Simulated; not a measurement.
# NH3 on Pd(100), bridge start, 2x2 cell: work function, bands and core levels, part 2 of 3

What would XPS and UPS show for NH3 on Pd(100), bridge start, 2x2 cell? Spin–orbit coupling is left out of the bands throughout.

DFT, PBE, plane-wave PAW, scalar-relativistic; PAW set soft_1.

So far, work function, upper face (eV): step 2 (the clean face) 5.08; step 3 (relaxing the atoms) 2.65.

## 4. Bands by layer (continued)

The DOS has structure finer than the step of the table below, so its rows give means over 1 eV, whole bins alone (the curve runs from -20.8 to 4.28 eV). Peaks (eV: height): total -9.1: 14.3, -3.9: 42.6, -2.4: 53.5, -0.2: 51.6; Pd 4d -3.9: 39.9, -2.4: 51.4, -0.2: 48.8; Pd 5p* 1.6: 6.18, 2.3: 7.49, 3.1: 7.61, 4.1: 9.76; N 2p -9.1: 9.46, -5.6: 4.05; H 1s -18.9: 2.35, -9.1: 4.40, 4.1: 0.586.

* holds the states left over by the projection beside any projected weight of its own. DOS against E, zero at the Fermi level; means over each step; values in states/eV/cell:

```csv
E (eV),total,Pd 4d,Pd 5p*,N 2p,H 1s,Pd 5s,N 2s
-20,0,0,0,0,0,0,0
-19,2.00,0.0160,0.00119,0.0271,0.681,0.00106,1.24
-18,0.00115,0,0,1.6e-5,3.9e-4,6.1e-7,7.1e-4
-17,0,0,0,0,0,0,0
-16,0,0,0,0,0,0,0
-15,0,0,0,0,0,0,0
-14,0,0,0,0,0,0,0
-13,0,0,0,0,0,0,0
-12,0,0,0,0,0,0,0
-11,0,0,0,0,0,0,0
-10,0.00843,8.3e-5,1.8e-4,0.00557,0.00259,7.2e-7,0
-9,3.99,0.0399,0.0850,2.64,1.23,2.9e-4,0
-8,0,0,0,0,0,0,0
-7,0.0552,9.4e-4,0.0525,0.00170,2.8e-5,8.8e-6,0
-6,2.73,0.388,1.20,1.09,0.0121,0.00694,0.0325
-5,10.5,7.70,2.36,0.356,0.0184,0.0845,0.0190
-4,36.1,33.6,2.19,0.0714,0.0250,0.170,0.00697
-3,37.3,35.8,1.39,0.0561,0.0142,0.0320,0.00421
-2,45.5,43.4,1.97,0.0724,0.0243,0.0219,0.00766
-1,44.9,42.6,2.18,0.0716,0.0477,0.0204,0.0185
0,35.3,32.2,2.85,0.0914,0.0611,0.0167,0.0483
1,5.83,1.53,4.03,0.0192,0.162,0.00841,0.0760
2,6.59,0.726,5.45,0.0264,0.292,0.00510,0.0893
3,7.47,0.424,6.64,0.0510,0.293,0.00264,0.0571
```

Sums over each group's atoms; a table of it gives point samples, which can step over narrow peaks. Table of DOS of the group by E, zero at the Fermi level; 7 of 11 lines; values in states/eV:

```csv
E (eV),other layers: Pd 4d,layer 1: Pd 4d,layer 3: Pd 4d,layer 2: Pd 4d,adsorbate: N 2p,adsorbate: H 1s,adsorbate: N 2s
-20,0,0,0,0,0,0,0
-19,0,0.0365,0,1.0e-4,0.0620,1.56,2.84
-18,0,0,0,0,0,0,0
-17,0,0,0,0,0,0,0
-16,0,0,0,0,0,0,0
-15,0,0,0,0,0,0,0
-14,0,0,0,0,0,0,0
-13,0,0,0,0,0,0,0
-12,0,0,0,0,0,0,0
-11,0,0,0,0,0,0,0
-10,0,0,0,0,0,0,0
-9,0,0.0624,0,1.9e-4,4.12,1.92,5.0e-6
-8,0,0,0,0,0,0,0
-7,0,0,0,0,0,0,0
-6,0.0247,0.0574,0.0104,0.0171,0.213,0.00103,0.00424
-5,0.911,0.284,1.07,0.799,0.123,0.0186,0.0128
-4,15.2,5.62,7.04,10.2,0.0783,0.0344,0.00838
-3,14.4,7.26,7.44,6.77,0.0565,0.0158,0.00390
-2,16.8,10.7,5.95,6.92,0.0787,0.0237,0.00660
-1,17.5,10.6,7.37,7.16,0.0717,0.0456,0.0206
0,16.3,6.58,9.43,8.28,0.115,0.0395,0.0433
1,0.555,0.326,0.298,0.331,0.0158,0.152,0.0726
2,0.202,0.120,0.108,0.122,0.0201,0.254,0.0820
3,0.160,0.0780,0.0855,0.105,0.0598,0.329,0.0602
4,0.0998,0.0621,0.0622,0.0585,0.141,0.514,0.0513
```

This run's widths, added to any smearing of the DOS itself: Gaussian 0.1 eV, Lorentzian 0.1 eV plus 0.08 an eV of depth. Table of intensity by binding energy, zero at the Fermi level; values in % of the maximum within 13 eV:

```csv
binding energy (eV),21.2 eV,40.8 eV,100 eV,1486.7 eV,5414.7 eV
-1,2.36,2.37,2.56,2.32,2.32
0,54.6,53.8,54.6,54.7,54.8
1,94.4,97.3,95.4,93.4,93.0
2,90.3,93.3,91.3,89.3,88.8
3,75.9,76.2,75.5,75.6,75.5
4,68.2,66.9,68.7,68.1,68.4
5,19.2,18.1,29.4,17.7,18.1
6,6.77,6.09,25.4,3.70,3.84
7,2.17,1.93,6.12,1.44,1.46
8,2.36,1.83,9.67,0.845,0.846
9,10.9,7.26,58.1,0.713,0.663
10,2.78,1.95,13.9,0.431,0.422
11,0.889,0.690,3.86,0.308,0.308
12,-,0.413,2.01,0.241,0.242
13,-,0.298,1.43,0.197,0.199
14,-,0.239,1.28,0.168,0.171
15,-,0.209,1.43,0.150,0.156
16,-,0.208,2.01,0.148,0.158
17,-,0.262,3.79,0.177,0.199
18,-,0.524,10.5,0.326,0.390
19,-,0.977,21.8,0.586,0.721
20,-,0.401,8.02,0.251,0.300
```

Maxima picked by a test of local sharpness, so broad peaks and shoulders can be missing; peaks within 0.45 eV of a curve's cut are left out. Valence peaks, by row:

```csv
photon energy (eV),binding energy (eV),height (% of the maximum within 13 eV),main shell,its share (%)
21.2,9.15,11.76,N 2p,73.98
21.2,3.85,70.49,Pd 4d,99.01
21.2,2.4,96.88,Pd 4d,99.4
21.2,0.8,95.67,Pd 4d,99.31
21.2,0.3,100,Pd 4d,99.27
40.8,9.15,7.814,N 2p,83.32
40.8,3.8,69.81,Pd 4d,99.38
40.8,2.35,97.78,Pd 4d,99.62
40.8,1.6,94.88,Pd 4d,99.69
40.8,0.8,98.4,Pd 4d,99.61
40.8,0.3,100,Pd 4d,99.55
100,18.9,22.2,N 2s,93.17
100,9.15,63.07,N 2p,93.73
100,5.6,49.99,N 2p,83.26
100,3.85,70.8,Pd 4d,93.76
100,2.35,96.44,Pd 4d,96.2
100,1.6,92.39,Pd 4d,96.73
100,0.8,96.72,Pd 4d,95.84
100,0.3,100,Pd 4d,95.02
1487,3.85,70.41,Pd 4d,99.7
1487,2.4,96.41,Pd 4d,99.82
1487,0.75,94.9,Pd 4d,99.78
1487,0.3,100,Pd 4d,99.76
5415,3.85,70.57,Pd 4d,98.98
5415,2.4,96.04,Pd 4d,99.42
5415,0.75,94.61,Pd 4d,99.31
5415,0.3,100,Pd 4d,99.3
```

The planar mean, electrostatic potential oscillates, so the rows of the table below give means over windows of 1 Å about each position, cut where the curve ends. Its maxima inside the range that stand out by 2 % of the span (Å: eV): 1.8: 5.10, 8.4: -0.774, 10.5: -1.14, 12.5: -1.05, 14.4: -0.910, 16.7: 3.30. Its minima: 7.5: -15.2, 9.4: -15.2, 11.5: -15.3, 13.4: -15.4, 15.4: -15.2, 17.9: -1.22.

From the Fermi level. The planar mean, electrostatic potential by z; means over each step:

```csv
z (Å),"planar mean, electrostatic potential (eV)"
0,3.84
1,4.57
2,5.09
3,5.09
4,5.09
5,5.02
6,4.01
7,-7.50
8,-8.06
9,-8.64
10,-7.89
11,-9.19
12,-7.55
13,-9.62
14,-7.00
15,-9.90
16,-5.36
17,2.41
18,-0.00674
19,2.41
20,2.63
21,2.65
22,2.65
23,2.65
24,2.80
```

The intensity has structure finer than the step of the table below, so its rows give means over 1 eV, whole bins alone (the curve runs from -20.8 to 1.38 eV). Peaks (eV: height): N K -9.1: 99.8, -5.6: 69.4; N K, E along x -9.1: 148; N K, E along y -9.1: 149; N K, E along z -5.6: 203; Pd L-beta2 -1.8: 100.0.

Shapes are the site's partial DOS without matrix elements, which overweights lines from ligand s bands. Intensity against emission energy less the core level's binding energy, zero at the Fermi level; means over each step; values in % of the unpolarised maximum:

```csv
emission energy less the core level's binding energy (eV),N K,"N K, E along x","N K, E along y","N K, E along z",Pd L-beta2
-20,0.422,0.249,0.248,0.769,0.831
-19,0.747,0.304,0.301,1.64,0.936
-18,0.581,0.374,0.373,0.996,1.06
-17,0.470,0.474,0.474,0.463,1.21
-16,0.529,0.623,0.622,0.342,1.39
-15,0.680,0.854,0.853,0.331,1.62
-14,0.952,1.24,1.24,0.369,1.92
-13,1.47,1.98,1.97,0.448,2.31
-12,2.61,3.63,3.62,0.580,2.84
-11,6.10,8.77,8.72,0.805,3.57
-10,27.7,41.2,40.7,1.26,4.63
-9,75.9,112,113,2.19,6.26
-8,17.4,23.9,24.2,4.07,8.95
-7,8.84,6.56,6.58,13.4,13.9
-6,39.9,3.24,3.02,114,24.1
-5,27.7,1.93,1.78,79.4,44.5
-4,7.18,1.37,1.36,18.8,71.1
-3,4.69,1.17,1.19,11.7,90.4
-2,4.61,0.997,1.01,11.8,99.2
-1,4.48,0.768,0.745,11.9,92.9
0,3.36,0.467,0.442,8.71,65.1
```

Sums over each group's atoms; left-over states aren't shared out by site. Site centres, by row:

```csv
group,element,shell,occupied states,centre of occupied part (eV),centre up to the window's top (eV)
adsorbate,H,1s,2.078,-11.8,-6.67
adsorbate,N,2s,1.349,-17.68,-14.14
adsorbate,N,2p,4.44,-7.53,-7.035
layer 1,Pd,5s,0.0614,-4.01,-3.558
layer 1,Pd,4d,37.47,-2.018,-1.871
layer 2,Pd,5s,0.0776,-3.854,-3.531
layer 2,Pd,4d,37.36,-2.393,-2.216
layer 3,Pd,5s,0.07681,-4.012,-3.63
layer 3,Pd,4d,37.24,-2.454,-2.267
other layers,Pd,5s,0.1303,-3.604,-3.3
other layers,Pd,4d,74.8,-2.122,-1.966
```

Shapes are the site's partial DOS without matrix elements, which overweights lines from ligand s bands. Emission peaks, by row:

```csv
line,energy (eV),height (%)
N K,-9.15,100
N K,-5.6,69.52
N K,-2.35,5.09
N K,-0.3,5.624
"N K, E along x",-9.15,148.8
"N K, E along y",-9.15,149.1
"N K, E along z",-5.6,203.5
"N K, E along z",-2.35,13.21
"N K, E along z",-0.3,15.58
Pd L-beta2,-1.85,100
```

The spectra weight each projected shell by its atomic cross section (Dirac–Hartree–Slater) and angular factor, for unpolarised light with the analyser at 54.7° from the beam. Broadening, on top of any smearing of the DOS itself: a Gaussian of 0.1 eV and a Lorentzian of 0.1 eV plus 0.08 times the binding energy (full widths), Fermi edge at 300 K. Each atom is damped by exp[−depth/(λ cos θ)], θ = 0° from the normal, λ from the universal curve. Curves are cut 10 eV under the photon energy, above any shell that the free atom's threshold puts out of reach, or at the lower edge of the window: 11.2 eV at 21.2 eV, 20.9 eV at 40.8 eV, 20.9 eV at 100 eV, 20.9 eV at 1486.7 eV and 20.9 eV at 5414.7 eV. A star in tables and legends marks shells that hold the states left over by the projection (6.0 % of the filled ones), a stand-in for orbitals that the files don't project on. Dipole terms alone, which is rough above 3 keV; no background, satellites or final-state effects.

Share of each shell in the spectrum's area (%), by photon energy:

```csv
shell,21.2 eV,40.8 eV,100 eV,1486.7 eV,5414.7 eV
N 2s,0.0,0.4,9.4,0.3,0.4
N 2p,4.6,3.4,22.7,0.1,0.0
Pd 4d,94.4,95.8,66.4,99.3,98.6
```

Cross sections used, in Mb an electron:

```csv
shell,21.2 eV,40.8 eV,100 eV,1486.7 eV,5414.7 eV
N 2s,-,0.52,0.23,5.8e-4,1.4e-5
N 2p,3.1,1.3,0.17,2.8e-5,1.8e-7
Pd 4d,2.7,3.1,0.034,0.0016,2.7e-5
```

Regions along c: top from 14.4 to 22.0 Å, middle from 10.5 to 14.4 Å, bottom from 3.5 to 10.5 Å.

The largest force component on a free atom is 0.036 eV/Å, a little over the usual target of 0.03 eV/Å. At the Fermi level the DOS is 44.59 states/eV a cell, and on the broadened curves Pd 4d holds 94 % of the total there.

## 5. Z+1 stand-in on atom 6

System of this step: AgH3Pd19N. The cell holds 24 atoms: 3 H, 1 N, 19 Pd and 1 Ag. Cell: a = 5.572 Å, b = 5.572 Å, c = 24.910 Å, α = 90.0°, β = 90.0°, γ = 90.0°. It derives from Pd. Regions: ad, 4 atoms (3 H and 1 N); L1, 4 atoms (3 Pd and 1 Ag); L2, 4 atoms (4 Pd); L3, 4 atoms (4 Pd); rest, 8 atoms (8 Pd). Vacuum lies along c.

An atom with a screened core hole acts much like the next element, so total energies with that element on different sites give core-level shifts.

input.yaml

```yaml
crystal:
  lattice:
    - [5.5720014357, 0.0, 0.0]
    - [0.0, 5.5720014357, 0.0]
    - [0.0, 0.0, 24.91]
  atoms:
    - { symbol: H, position: [0.6579977279, 5.2683e-05, 0.721997034] }
    - { symbol: H, position: [0.397899353, 0.1501687417, 0.7194957832] }
    - { symbol: H, position: [0.3979653429, 0.8498233483, 0.7194992258] }
    - { symbol: "N", position: [0.4871874458, 1.20074e-05, 0.7071443568] }
    - { symbol: Pd, position: [0.0002415945, -1.91e-08, 0.6151996579] }
    - { symbol: Ag, position: [0.5014669696, -1.7319e-06, 0.6204764429] }
    - { symbol: Pd, position: [0.000298148, 0.4999997555, 0.6171523023] }
    - { symbol: Pd, position: [0.5000305599, 0.4999995971, 0.6152155987] }
    - { symbol: Pd, position: [0.2509132056, 0.2492135525, 0.5381386335] }
    - { symbol: Pd, position: [0.7491420589, 0.2490483685, 0.5381400138] }
    - { symbol: Pd, position: [0.2509132834, 0.7507862976, 0.5381386258] }
    - { symbol: Pd, position: [0.7491418591, 0.7509515978, 0.5381400138] }
    - { symbol: Pd, position: [0.0, 0.0, 0.459253312] }
    - { symbol: Pd, position: [0.5, 0.0, 0.459253312] }
    - { symbol: Pd, position: [0.0, 0.5, 0.459253312] }
    - { symbol: Pd, position: [0.5, 0.5, 0.459253312] }
    - { symbol: Pd, position: [0.25, 0.25, 0.380168607] }
    - { symbol: Pd, position: [0.75, 0.25, 0.380168607] }
    - { symbol: Pd, position: [0.25, 0.75, 0.380168607] }
    - { symbol: Pd, position: [0.75, 0.75, 0.380168607] }
    - { symbol: Pd, position: [0.0, 0.0, 0.301083902] }
    - { symbol: Pd, position: [0.5, 0.0, 0.301083902] }
    - { symbol: Pd, position: [0.0, 0.5, 0.301083902] }
    - { symbol: Pd, position: [0.5, 0.5, 0.301083902] }
kpoints:
  mp_grid: { grid: [8, 8, 1] }
scf:
  occupations: { method: fermi_dirac, width: 0.05 }
  n_extra_bands: 20
hamiltonian:
  xc: pbe
  pseudopotentials: { kind: paw, paw: { folder: soft_1 } }
output:
  forces: true
  write_potential: true
  volumetric_format: []
efield:
  axis: 3
  dipole_correction: true
```

Launch:

```console
$ dft run input.yaml --threads 8 --pin off --max-ram 40960MiB --backend cuda --events-out ev --progress --plain --runs-dir out
```

It took 5.5 s on 1 × NVIDIA GB200 with 8 threads of Arm Neoverse V2, shared host; peak memory 1.7 GiB.

This run has no spin polarisation although its electron count is odd.

This step gave:

| Item | Value |
| --- | --- |
| free energy | -140503.2514 eV |
| energy at zero smearing | -140503.0677 eV |
| smearing term TS | 0.3673 eV |
| Fermi energy | 5.266 eV |

## 6. Z+1 stand-in on atom 7

System of this step: AgH3Pd19N. The cell holds 24 atoms: 3 H, 1 N, 19 Pd and 1 Ag. Its edges and angles: a = 5.572 Å, b = 5.572 Å, c = 24.910 Å, α = 90.0°, β = 90.0°, γ = 90.0°. It derives from Pd. Regions: ad, 4 atoms (3 H and 1 N); L1, 4 atoms (3 Pd and 1 Ag); L2, 4 atoms (4 Pd); L3, 4 atoms (4 Pd); rest, 8 atoms (8 Pd). Vacuum lies along c.

The same swap on atom 7.

Changes to input.yaml since step 5:

```diff
@@ -11,4 +11,4 @@
     - { symbol: Pd, position: [0.0002415945, -1.91e-08, 0.6151996579] }
-    - { symbol: Ag, position: [0.5014669696, -1.7319e-06, 0.6204764429] }
-    - { symbol: Pd, position: [0.000298148, 0.4999997555, 0.6171523023] }
+    - { symbol: Pd, position: [0.5014669696, -1.7319e-06, 0.6204764429] }
+    - { symbol: Ag, position: [0.000298148, 0.4999997555, 0.6171523023] }
     - { symbol: Pd, position: [0.5000305599, 0.4999995971, 0.6152155987] }
```

Run time: 5.7 s. Hardware: 1 × NVIDIA GB200 with 8 threads; peak memory 1.7 GiB; 22 s of CPU time.

This step gave:

```yaml
free_energy: -140503.5919 eV
energy_at_zero_smearing: -140503.4129 eV
smearing_term_ts: 0.3578 eV
fermi_energy: 5.349 eV
```

## 7. Z+1 stand-in on atom 13

System of this step: AgH3Pd19N. The cell holds 24 atoms: 3 H, 1 N, 19 Pd and 1 Ag. Cell: a = 5.572 Å, b = 5.572 Å, c = 24.910 Å, α = 90.0°, β = 90.0°, γ = 90.0°. It derives from Pd. Regions: ad, 4 atoms (3 H and 1 N); L1, 4 atoms (4 Pd); L2, 4 atoms (4 Pd); L3, 4 atoms (1 Ag and 3 Pd); rest, 8 atoms (8 Pd). Vacuum lies along c.

The same swap on atom 13.

Changes to input.yaml since step 6:

```diff
@@ -12,3 +12,3 @@
     - { symbol: Pd, position: [0.5014669696, -1.7319e-06, 0.6204764429] }
-    - { symbol: Ag, position: [0.000298148, 0.4999997555, 0.6171523023] }
+    - { symbol: Pd, position: [0.000298148, 0.4999997555, 0.6171523023] }
     - { symbol: Pd, position: [0.5000305599, 0.4999995971, 0.6152155987] }
@@ -18,3 +18,3 @@
     - { symbol: Pd, position: [0.7491418591, 0.7509515978, 0.5381400138] }
-    - { symbol: Pd, position: [0.0, 0.0, 0.459253312] }
+    - { symbol: Ag, position: [0.0, 0.0, 0.459253312] }
     - { symbol: Pd, position: [0.5, 0.0, 0.459253312] }
```

Elapsed: 6.5 s, on 1 × NVIDIA GB200 with 8 threads; peak memory 1.7 GiB.

Numbers from this step:

```
free energy             : -140503.2848 eV
energy at zero smearing : -140503.1177 eV
smearing term TS        : 0.3341 eV
Fermi energy            : 5.296 eV
```

## 8. Shifts from the Z+1 runs

An atom with a screened core hole acts like the next element, so the difference of two such total energies is the shift between the two sites; positive is more bound. Shifts count from the last listed atom of each element.

```csv
atom,region,replaced by,shell meant,free energy (eV),shift (eV)
Pd6,layer 1,Ag,3d,-140503.251,+0.03
Pd7,layer 1,Ag,3d,-140503.592,-0.31
Pd13,layer 3,Ag,3d,-140503.285,+0.00
```

The stand-in's nearest image is 5.6 Å away. The method gives no absolute levels and the same shift for every shell of an atom.

(Part 2 of 3 ends here.)

[Logs are printed without paths, hosts, clocks, repeated set-up lines and the standing remarks that a program may print on its own settings, such as how far it seeks lower states.]

[Hosts, paths, dates, database ids (printed as entryN), source tags and the programs' standing remarks are cut or masked in the printed files.]

[Maps of the electrostatic potential energy from the program leave out the sawtooth potential of an applied field or a dipole correction, so their vacuum need not be flat; work functions include it.]
